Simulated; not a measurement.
# 5-layer 1T-CaCl2 (AA) in a perpendicular field

Wanted: the out-of-plane response of the 5-layer 1T-CaCl2 (AA). A positive field points along +c.

Program: an electronic-structure code. Level of theory: plane-wave DFT, PBE-D3(BJ), built-in PAW. Results are calculated unless marked as measured.

## (1) The structure

The cell holds 15 atoms: 10 Cl and 5 Ca. Its edges and angles: a = 3.762 Å, b = 3.762 Å, c = 88.237 Å, α = 90.0°, β = 90.0°, γ = 120.0°. Regions: layer 1: 1T-CaCl2, 3 atoms (2 Cl and 1 Ca); layer 2: 1T-CaCl2, 3 atoms (2 Cl and 1 Ca); layer 3: 1T-CaCl2, 3 atoms (2 Cl and 1 Ca); layer 4: 1T-CaCl2, 3 atoms (2 Cl and 1 Ca); layer 5: 1T-CaCl2, 3 atoms (2 Cl and 1 Ca). Vacuum lies along c.

## (2) Relaxation

The starting cell is a guess, so the in-plane lattice and the atoms are relaxed first, with the slab cut off from its images along the normal.

Contents of input.yaml:

```yaml
crystal:
  lattice:
    - [3.762452, 0.0, 0.0]
    - [-1.881226, 3.2583790125, 0.0]
    - [0.0, 0.0, 88.2365708043]
  atoms:
    - { symbol: Cl, position: [0.6666666667, 0.3333333333, 0.3377284467] }
    - { symbol: Ca, position: [0.0, 0.0, 0.3561296273] }
    - { symbol: Cl, position: [0.3333333333, 0.6666666667, 0.374530808] }
    - { symbol: Cl, position: [0.6666666667, 0.3333333333, 0.409663633] }
    - { symbol: Ca, position: [0.0, 0.0, 0.4280648137] }
    - { symbol: Cl, position: [0.3333333333, 0.6666666667, 0.4464659943] }
    - { symbol: Cl, position: [0.6666666667, 0.3333333333, 0.4815988193] }
    - { symbol: Ca, position: [0.0, 0.0, 0.5] }
    - { symbol: Cl, position: [0.3333333333, 0.6666666667, 0.5184011807] }
    - { symbol: Cl, position: [0.6666666667, 0.3333333333, 0.5535340057] }
    - { symbol: Ca, position: [0.0, 0.0, 0.5719351863] }
    - { symbol: Cl, position: [0.3333333333, 0.6666666667, 0.590336367] }
    - { symbol: Cl, position: [0.6666666667, 0.3333333333, 0.625469192] }
    - { symbol: Ca, position: [0.0, 0.0, 0.6438703727] }
    - { symbol: Cl, position: [0.3333333333, 0.6666666667, 0.6622715533] }
  periodic: [true, true, false]
kpoints:
  mp_grid: { grid: [12, 12, 1] }
hamiltonian:
  xc: pbe
  dispersion: d3bj
scf:
  occupations: { method: fermi_dirac, width: 0.05 }
  convergence: { dr2_threshold: 1.0e-09 }
relax:
  f_tol: 0.004
  max_steps: 90
  cell: {}
output:
  write_potential: true
  write_density: true
  volumetric_format: npy
```

On the command line:

```sh
dft run input.yaml --threads 4 --pin off --max-ram 8192MiB --backend cpu --events-out ev --progress --plain --runs-dir out
```

Numbers of over 12 decimals in the logs are rounded to 6 here.

Log:

```text
Warning: relax.cell: scf.convergence.dr2_threshold = 1e-9 eV is looser than the 1.0048335148e-10 eV advised for a relaxation that steers and ends on the stress (1e-10 eV for each atom of the cell: 15, times the square of relax.cell.stress_2d_tol = 0.05 N/m over 38.6 Å (the atoms' height at the walk's start and 5 Å past either face), 1.294e-2 GPa, over a crystal's default 0.05). What an SCF threshold leaves in a stress goes as its square root, and in the free energy as the threshold itself, and one threshold admits the most on a small cell: [figures from the program's tests cut] Set scf.convergence.dr2_threshold to 1.0048335148e-10 eV or tighter. [rest of the remark cut]
Engine: dft, aarch64-unknown-linux-gnu
Pseudopotentials: kind: paw
Pseudopotential: Cl, paw, valence charge 7, recommended cutoff 420 eV (normal), Cl.paw
Pseudopotential: Ca, paw, valence charge 10, recommended cutoff 420 eV (normal), Ca.paw
Functional definition: PBE
  parameter kappa = 0.804
  parameter beta = 0.066725
  exchange = pbe_x(kappa = kappa, mu = beta*pi^2/3)
  correlation = pbe_c(beta = beta)
Crystal: 15 atoms, lattice volume = 1081.736 Å³
Basis set: ecut = 420 eV, 21235 PW (Γ), exchange–correlation on 54×54×1200 points (8 copies of the dense FFT grid, shifted against one another)
Bands: 75, of which v1, the nominal top of the filled ones, is band 60 counted from 1 (59 counted from 0)
Symmetry: 12 space group operations
Space group: P-3m1 (ITA 164), of the structure as read, at distance tolerance 1.0e-4 Å
k-points: 19 of 144
Non-local potential: Cl, projectors of the file, l = 0: 2, l = 1: 2, l = 2: 2
Non-local potential: Ca, projectors of the file, l = 0: 3, l = 1: 2, l = 2: 2
PAW form: soft (Blöchl's): semilocal exchange-correlation on the pseudo side does not see the compensation charge
PAW one-centre angular grid: Cl, 110 points (default); XC on 64 Gauss nodes
PAW one-centre angular grid: Ca, 110 points (default); XC on 64 Gauss nodes
Initial density: superposition of atomic densities (neutral atoms: chi_scale 0, normalization atom), corrected by the library's trained network
Initial wavefunctions: pseudopotential atomic-orbital guess
Functional: x = pbe(κ = 0.804, μ = 0.219515), c = pbe(β = 0.066725)
SCF iter   1: F=—  HF=-19917.095554 eV  |F-HF|=—  |Δ(HF+E_count)|=         —  Δρ=3.50e-4  dr2=1.94e-3  ethr=1.77e-3  ⟨swp⟩=22.2  Hψ=12739  notcnv=0  defer=37
preconditioner: auto → Resta (q_TF=auto, 1.891 Å⁻¹)  ε∞=1.6  [insulator: Δε(μ)=4.976 eV  Ē_g=14.701 eV  σ=0.050 eV  W_gap=1.00  n_scr=52 (ndim 8)  ℏωp=11.8 eV  f_vac=0.640  D(μ)=0.00/eV (n_scr^D=0)  ε∞_Penn≈1.6  vacuum switching on, ρ_ref=1.6e-2 e/Å³]
SCF iter   2: F=—  HF=-19917.102848 eV  |F-HF|=—  |Δ(HF+E_count)|=   7.29e-3  Δρ=2.23e-4  dr2=4.81e-4  ethr=1.62e-6  ⟨swp⟩=3.9  Hψ=4374  notcnv=0  defer=118
SCF iter   3: F=—  HF=-19917.103228 eV  |F-HF|=—  |Δ(HF+E_count)|=   3.80e-4  Δρ=7.74e-5  dr2=5.39e-5  ethr=4.01e-7  ⟨swp⟩=2.4  Hψ=2506  notcnv=0  defer=118
SCF iter   4: F=—  HF=-19917.103304 eV  |F-HF|=—  |Δ(HF+E_count)|=   7.62e-5  Δρ=2.40e-5  dr2=8.06e-6  ethr=4.49e-8  ⟨swp⟩=2.7  Hψ=2250  notcnv=0  defer=118
SCF iter   5: F=—  HF=-19917.103509 eV  |F-HF|=—  |Δ(HF+E_count)|=   2.06e-4  Δρ=1.05e-5  dr2=1.92e-6  ethr=6.72e-9  ⟨swp⟩=3.3  Hψ=2827  notcnv=0  defer=118
SCF iter   6: F=—  HF=-19917.103509 eV  |F-HF|=—  |Δ(HF+E_count)|=   1.51e-7  Δρ=4.50e-6  dr2=1.74e-7  ethr=1.60e-9  ⟨swp⟩=2.5  Hψ=2118  notcnv=0  defer=118
SCF iter   7: F=—  HF=-19917.103509 eV  |F-HF|=—  |Δ(HF+E_count)|=   9.08e-8  Δρ=9.46e-7  dr2=2.03e-8  ethr=1.45e-10  ⟨swp⟩=2.8  Hψ=2774  notcnv=0  defer=118
SCF iter   8: F=-19917.103509 eV  HF=-19917.103509 eV  |F-HF|=8.29e-10  |Δ(HF+E_count)|=   3.96e-9  Δρ=3.25e-7  dr2=9.45e-10  ethr=1.00e-12  ⟨swp⟩=9.3  Hψ=11602  notcnv=0
SCF 1 converged in 8 iterations: F = -19917.103509 eV  dr2 = 9.45e-10
  greatest PAW one-centre occupation: 0.995 electrons in one spin orbital (limit 2), on the Ca atom at site 13 (counted from 0), in its partial waves of l = 0
relax step   1: F+E_penalty+E_count = -19917.10350936 eV  Δ(F+E_penalty+E_count) = +0.000e0 eV  max|allowed force component| = 3.407e-1 eV/Å  Δτ_max = 0.0000 Å  P = +11.818 N/m  Ω = 1081.736 Å³  fix = [c, alpha, beta]  reactions: c +0.000 N/m  (8 SCF iters, accepted)
Crystal: 15 atoms, lattice volume = 1190.575 Å³
Basis set: ecut = 420 eV, 23575 PW (Γ), exchange–correlation on 54×54×1200 points (8 copies of the dense FFT grid, shifted against one another)
Initial density: handed on by an earlier stage of this run
Initial wavefunctions: those handed on with the density
iter 1 solved again at ethr=2.31e-4 eV; its pass at ethr=3.10e-3 eV (dr2=2.77e-1 eV) is discarded
SCF iter   1: F=—  HF=-19917.970579 eV  |F-HF|=—  |Δ(HF+E_count)|=         —  Δρ=3.54e-3  dr2=2.73e-1  ethr=2.31e-4  ⟨swp⟩=5.6  Hψ=11028  notcnv=0  defer=7
preconditioner: auto → Resta (q_TF=auto, 1.861 Å⁻¹)  ε∞=1.8  [insulator: Δε(μ)=5.503 eV  Ē_g=10.597 eV  σ=0.050 eV  W_gap=1.00  n_scr=106 (ndim 8)  ℏωp=9.6 eV  f_vac=0.650  D(μ)=0.00/eV (n_scr^D=0)  ε∞_Penn≈1.8  vacuum switching on, ρ_ref=8.1e-3 e/Å³]
SCF iter   2: F=—  HF=-19917.913248 eV  |F-HF|=—  |Δ(HF+E_count)|=   5.73e-2  Δρ=1.69e-3  dr2=3.41e-2  ethr=2.27e-4  ⟨swp⟩=4.2  Hψ=2698  notcnv=0  defer=31
SCF iter   3: F=—  HF=-19917.910243 eV  |F-HF|=—  |Δ(HF+E_count)|=   3.01e-3  Δρ=5.61e-4  dr2=5.64e-3  ethr=2.84e-5  ⟨swp⟩=2.7  Hψ=2769  notcnv=0  defer=47
SCF iter   4: F=—  HF=-19917.910684 eV  |F-HF|=—  |Δ(HF+E_count)|=   4.41e-4  Δρ=1.26e-4  dr2=1.38e-4  ethr=4.70e-6  ⟨swp⟩=2.4  Hψ=2415  notcnv=0  defer=47
SCF iter   5: F=—  HF=-19917.910778 eV  |F-HF|=—  |Δ(HF+E_count)|=   9.38e-5  Δρ=2.75e-5  dr2=1.59e-5  ethr=1.15e-7  ⟨swp⟩=2.8  Hψ=2829  notcnv=0  defer=47
SCF iter   6: F=—  HF=-19917.910752 eV  |F-HF|=—  |Δ(HF+E_count)|=   2.65e-5  Δρ=7.49e-6  dr2=9.03e-7  ethr=1.33e-8  ⟨swp⟩=2.9  Hψ=2544  notcnv=0  defer=47
SCF iter   7: F=—  HF=-19917.910948 eV  |F-HF|=—  |Δ(HF+E_count)|=   1.97e-4  Δρ=2.23e-6  dr2=8.87e-8  ethr=7.52e-10  ⟨swp⟩=2.8  Hψ=2584  notcnv=0  defer=47
SCF iter   8: F=—  HF=-19917.910948 eV  |F-HF|=—  |Δ(HF+E_count)|=   2.57e-8  Δρ=8.39e-7  dr2=1.21e-8  ethr=7.39e-11  ⟨swp⟩=2.7  Hψ=2559  notcnv=0  defer=48
SCF iter   9: F=-19917.910948 eV  HF=-19917.910948 eV  |F-HF|=7.06e-10  |Δ(HF+E_count)|=   4.55e-9  Δρ=1.40e-7  dr2=3.04e-10  ethr=1.00e-12  ⟨swp⟩=8.4  Hψ=11121  notcnv=0
SCF 2 converged in 9 iterations: F = -19917.910948 eV  dr2 = 3.04e-10
  greatest PAW one-centre occupation: 0.995 electrons in one spin orbital (limit 2), on the Ca atom at site 10 (counted from 0), in its partial waves of l = 0
[...]
relax step  13: F+E_penalty+E_count = -19918.15373625 eV  Δ(F+E_penalty+E_count) = -4.760e-3 eV  max|allowed force component| = 3.479e-4 eV/Å  Δτ_max = 0.0000 Å  P = +0.086 N/m  Ω = 1268.778 Å³  fix = [c, alpha, beta]  reactions: c +0.000 N/m  stress off target by 8.63e-2 N/m on what of the cell is left free  SCF on the basis re-selected at this cell (its energy is not comparable with the rows above)  (5 SCF iters)
relax step  14: F+E_penalty+E_count = -19918.15376180 eV  Δ(F+E_penalty+E_count) = -2.554e-5 eV  max|allowed force component| = 1.802e-3 eV/Å  Δτ_max = 0.0063 Å  P = +0.052 N/m  Ω = 1269.581 Å³  energy of the carried Pulay correction = -5.712e-6 eV  fix = [c, alpha, beta]  reactions: c +0.000 N/m  (6 SCF iters, accepted)
relax step  15: F+E_penalty+E_count = -19918.15376693 eV  Δ(F+E_penalty+E_count) = -5.133e-6 eV  max|allowed force component| = 1.255e-3 eV/Å  Δτ_max = 0.0013 Å  P = +0.014 N/m  Ω = 1270.083 Å³  energy of the carried Pulay correction = -9.306e-6 eV  fix = [c, alpha, beta]  reactions: c +0.000 N/m  (5 SCF iters, accepted)
iter 1 solved again at ethr=3.25e-6 eV; its pass at ethr=3.10e-3 eV (dr2=3.90e-3 eV) is discarded
SCF iter   1: F=—  HF=-19918.153626 eV  |F-HF|=—  |Δ(HF+E_count)|=         —  Δρ=2.83e-6  dr2=2.49e-8  ethr=3.25e-6  ⟨swp⟩=8.6  Hψ=18740  notcnv=0  defer=8
eigensolver tolerance schedule: the retry pair's looser diagonalisation over-reported the residual by 156613.92 of it (diagonalisation noise at an unbounded share of the residual, at the tolerance the schedule requests for it); recorded, not acted on — ethr = c·dr2/N_el stays at c = 1.0e-1
preconditioner: auto → Resta (q_TF=auto, 1.841 Å⁻¹)  ε∞=1.8  [insulator: Δε(μ)=5.297 eV  Ē_g=10.529 eV  σ=0.050 eV  W_gap=1.00  n_scr=128 (ndim 8)  ℏωp=9.3 eV  f_vac=0.672  D(μ)=0.00/eV (n_scr^D=0)  ε∞_Penn≈1.8  vacuum switching on, ρ_ref=8.0e-3 e/Å³]
SCF iter   2: F=—  HF=-19918.153755 eV  |F-HF|=—  |Δ(HF+E_count)|=   1.29e-4  Δρ=1.60e-6  dr2=1.27e-8  ethr=2.08e-11  ⟨swp⟩=6.0  Hψ=6351  notcnv=0  defer=5
SCF iter   3: F=—  HF=-19918.153760 eV  |F-HF|=—  |Δ(HF+E_count)|=   4.66e-6  Δρ=1.14e-6  dr2=3.51e-9  ethr=1.06e-11  ⟨swp⟩=2.3  Hψ=1972  notcnv=0  defer=5
SCF iter   4: F=-19918.153776 eV  HF=-19918.153773 eV  |F-HF|=3.25e-6  |Δ(HF+E_count)|=   1.28e-5  Δρ=3.98e-7  dr2=5.43e-10  ethr=1.00e-12  ⟨swp⟩=18.4  Hψ=13224  notcnv=0
SCF 16 converged in 4 iterations: F = -19918.153776 eV  dr2 = 5.43e-10
relax step  16: F+E_penalty+E_count = -19918.15377576 eV  Δ(F+E_penalty+E_count) = -8.829e-6 eV  max|allowed force component| = 1.257e-3 eV/Å  Δτ_max = 0.0000 Å  P = +0.014 N/m  Ω = 1270.083 Å³  fix = [c, alpha, beta]  reactions: c +0.000 N/m  stress off target by 1.42e-2 N/m on what of the cell is left free  SCF on the basis re-selected at this cell (its energy is not comparable with the rows above)  (4 SCF iters)
basis re-selected at this cell: Δ(F+E_penalty+E_count) = -8.829e-6 eV, ΔP = +0.000 N/m vs the last step (what re-selecting the basis moved, of the pressure what is left beyond the Pulay correction that the steps carried, after the strain that the cell walked since its last selection, with what the two solves' SCF thresholds leave and, on support functions, any second-order correction that the steps lacked; it is no m [...]
WARN: The input density's exchange-correlation potential varies sharply where the density is thin. Do not read a vacuum level from v_tot or v_xc, or from such a field of the output density. On a cell that repeats whose density bears no net charge and no dipole along the vacuum's axis use v_es (v_loc + v_h of the components); under efield.dipole_correction with no amplitude use v_es + v_field, which holds any external [...]
SCF converged after 4 iterations
Free energy (F): -19918.153776 eV
Harris-Foulkes:  -19918.153773 eV  (|F-HF|=3.25e-6)
Internal energy: -19918.153776 eV  (E = F + TS)
E sigma→0 (E₀):  -19918.153776 eV
Fermi energy:    -5.225579 eV
--- Per-component energies (eV) ---
  E_band       = -2234.903754
  E_kinetic    = 3007.952751
  E_local      = -1146325.589077  (includes V_loc(G=0)·N_el)
  E_nonlocal   = 601.731651
  E_hartree    = 571428.819295
  E_xc         = -1764.527528
  E_vxc        = -2085.162113  (∫ρ·V_xc dr)
  E_paw        = -10884.963264  (= ΣΔE_a)
  E_vpaw       = -291.476479  (= ΣTr[D̂ρ^β])
  E_aug_tail   = 0.000872  (compensation charges beyond the density's cutoff)
  E_ewald      = 564021.403192
  E_disp       = -2.981666  (pairwise vdW)
  E_smearing   = -0.000000  (= −TS)
  E_closure    = -0.000000  (closes the sum)
  Σ components = -19918.153776   (vs F -19918.153776, Δ=0.00e0)
--- Forces (eV/Å), atoms counted from 1 ---
  atom   1  Cl    -0.00000000     0.00000000    -0.00093695
  atom   2  Ca     0.00000000    -0.00000000    -0.00034982
  atom   3  Cl     0.00000000    -0.00000000     0.00125689
  atom   4  Cl    -0.00000000     0.00000000    -0.00093273
  atom   5  Ca     0.00000000    -0.00000000     0.00035531
  atom   6  Cl     0.00000000    -0.00000000     0.00052013
  atom   7  Cl    -0.00000000     0.00000000    -0.00024473
  atom   8  Ca     0.00000000    -0.00000000     0.00000000
  atom   9  Cl     0.00000000    -0.00000000     0.00024473
  atom  10  Cl    -0.00000000     0.00000000    -0.00052013
  atom  11  Ca    -0.00000000     0.00000000    -0.00035531
  atom  12  Cl     0.00000000    -0.00000000     0.00093273
  atom  13  Cl    -0.00000000     0.00000000    -0.00125689
  atom  14  Ca     0.00000000     0.00000000     0.00034982
  atom  15  Cl     0.00000000    -0.00000000     0.00093695
  max |Σ_I F_I| component: 1.08e-19 eV/Å
--- 2D stress c σ (N/m, compression-positive) ---
        0.014237       0.000000      -0.000000
        0.000000       0.014237      -0.000000
       -0.000000      -0.000000       0.000000
  P = ½ c Tr σ = 0.0142 N/m
--- Band table (eV; the first three rows and the last of 19) ---
  k-point 0: bands = [... 56 lower, -8.2825, -8.2678, -8.0382, -7.8763, -2.2119, -2.0885, -1.8985 (-1.8985°), -1.7680, ... 11 higher]
  k-point 1: bands = [... 56 lower, -8.3084, -8.1778, -8.0127, -7.8900, -2.0405, -1.9463, -1.8574 (-1.8574°), -1.8212 (-1.8212°), ... 11 higher]
  k-point 2: bands = [... 56 lower, -8.2548, -8.1298, -8.0264, -7.9555, -2.0637, -2.0281, -1.9801, -1.9322, ... 11 higher]
  k-point 18: bands = [... 56 lower, -8.5388, -8.5388, -8.4722, -8.4722, -1.7071, -1.6176, -1.4942, -1.3672, ... 11 higher]
  ° read free of the cell's end (the report's vacuum.weakly_bound_levels)
--- Relaxed structure (14 steps of the walk, 13 accepted, 2 SCFs on fresh bases) ---
  F+E_penalty+E_count = -19918.15377576 eV   max|allowed force component| = 1.257e-3 eV/Å   (the final SCF, on the basis selected at the relaxed cell)
  cell:  # Å, volume = 1270.0829 Å³
    - [4.076866, 0, 0]
    - [-2.038433, 3.530669, 0]
    - [0, 0, 88.2365708043]
  atoms:
    - { symbol: Cl, position: [0.666667, 0.333333, 0.353790] }
    - { symbol: Ca, position: [2.3767987022250173e-17, 0, 0.369823] }
    - { symbol: Cl, position: [0.333333, 0.666667, 0.385761] }
    - { symbol: Cl, position: [0.666667, 0.333333, 0.419057] }
    - { symbol: Ca, position: [1.200025404372261e-17, 0, 0.434978] }
    - { symbol: Cl, position: [0.333333, 0.666667, 0.450897] }
    - { symbol: Cl, position: [0.666667, 0.333333, 0.484082] }
    - { symbol: Ca, position: [0, 0, 0.500000] }
    - { symbol: Cl, position: [0.333333, 0.666667, 0.515918] }
    - { symbol: Cl, position: [0.666667, 0.333333, 0.549103] }
    - { symbol: Ca, position: [-1.200025404372261e-17, 0, 0.565022] }
    - { symbol: Cl, position: [0.333333, 0.666667, 0.580943] }
    - { symbol: Cl, position: [0.666667, 0.333333, 0.614239] }
    - { symbol: Ca, position: [-2.376798702225017e-17, 0, 0.630177] }
    - { symbol: Cl, position: [0.333333, 0.666667, 0.646210] }
```

Run time: 13 min. Hardware: 4 threads of Arm Neoverse N1, shared host; peak memory 3.2 GiB; 53 min of CPU time.

The steps of the relaxation:

```
step  energy less that of the first step (eV)  largest force component (eV/Å)  volume (Å³)
   1                                   0.0000                          0.3407      1081.74
   2                                  -0.8074                          0.1799      1190.58
   3                                  -0.9565                          0.0438      1249.61
   4                                  -0.9791                          0.0272      1259.40
   5                                  -1.0001                          0.0184      1262.14
   6                                  -1.0219                          0.0194      1262.49
   7                                  -1.0379                          0.0079      1262.66
   8                                  -1.0448                          0.0073      1265.46
   9                                  -1.0454                          0.0095      1268.48
  10                                  -1.0453                          0.0142      1269.73
  11                                  -1.0455                          0.0006      1268.91
  12                                  -1.0455                          0.0004      1268.78
 13*                                  -1.0502                          0.0003      1268.78
  14                                  -1.0503                          0.0018      1269.58
  15                                  -1.0503                          0.0013      1270.08
 16*                                  -1.0503                          0.0013      1270.08
```

Relaxation steps marked * repeat the geometry before them on a plane-wave basis chosen anew for their cell, so energy and pressure can jump there. Relaxation step 10 was tried and not accepted.

The run keeps the 12 symmetry operations that it works with, so distortions that break them were not tested.

| cell as run | before | after | change |
| --- | --- | --- | --- |
| a (Å) | 3.762 | 4.077 | +8.4 % |
| b (Å) | 3.762 | 4.077 | +8.4 % |

The atoms that moved most (Å, along periodic axes as changes of fractional coordinates times the final cell, across vacuum about the mean position):

```
atom     dx     dy      dz  length
 Cl1  0.000  0.000   1.417   1.417
Cl15  0.000  0.000  -1.417   1.417
 Ca2  0.000  0.000   1.208   1.208
Ca14  0.000  0.000  -1.208   1.208
Cl13  0.000  0.000  -0.991   0.991
 Cl3  0.000  0.000   0.991   0.991
 Cl4  0.000  0.000   0.829   0.829
Cl12  0.000  0.000  -0.829   0.829
```

This step gave:

| Quantity | Value |
| --- | --- |
| gap on the k-mesh | 5.297 eV |

The lattice constant a goes from 3.762 to 4.077 Å.

(Continued in part 2 of 3.)

[Logs are printed without paths, hosts, clocks, repeated set-up lines and the standing remarks that a program may print on its own settings, such as how far it seeks lower states.]

[Hosts, paths, dates, database ids (printed as entryN), source tags and the programs' standing remarks are cut or masked in the printed files.]

[Maps of the electrostatic potential energy from the program leave out the sawtooth potential of an applied field or a dipole correction, so their vacuum need not be flat; planar profiles and work functions include it.]
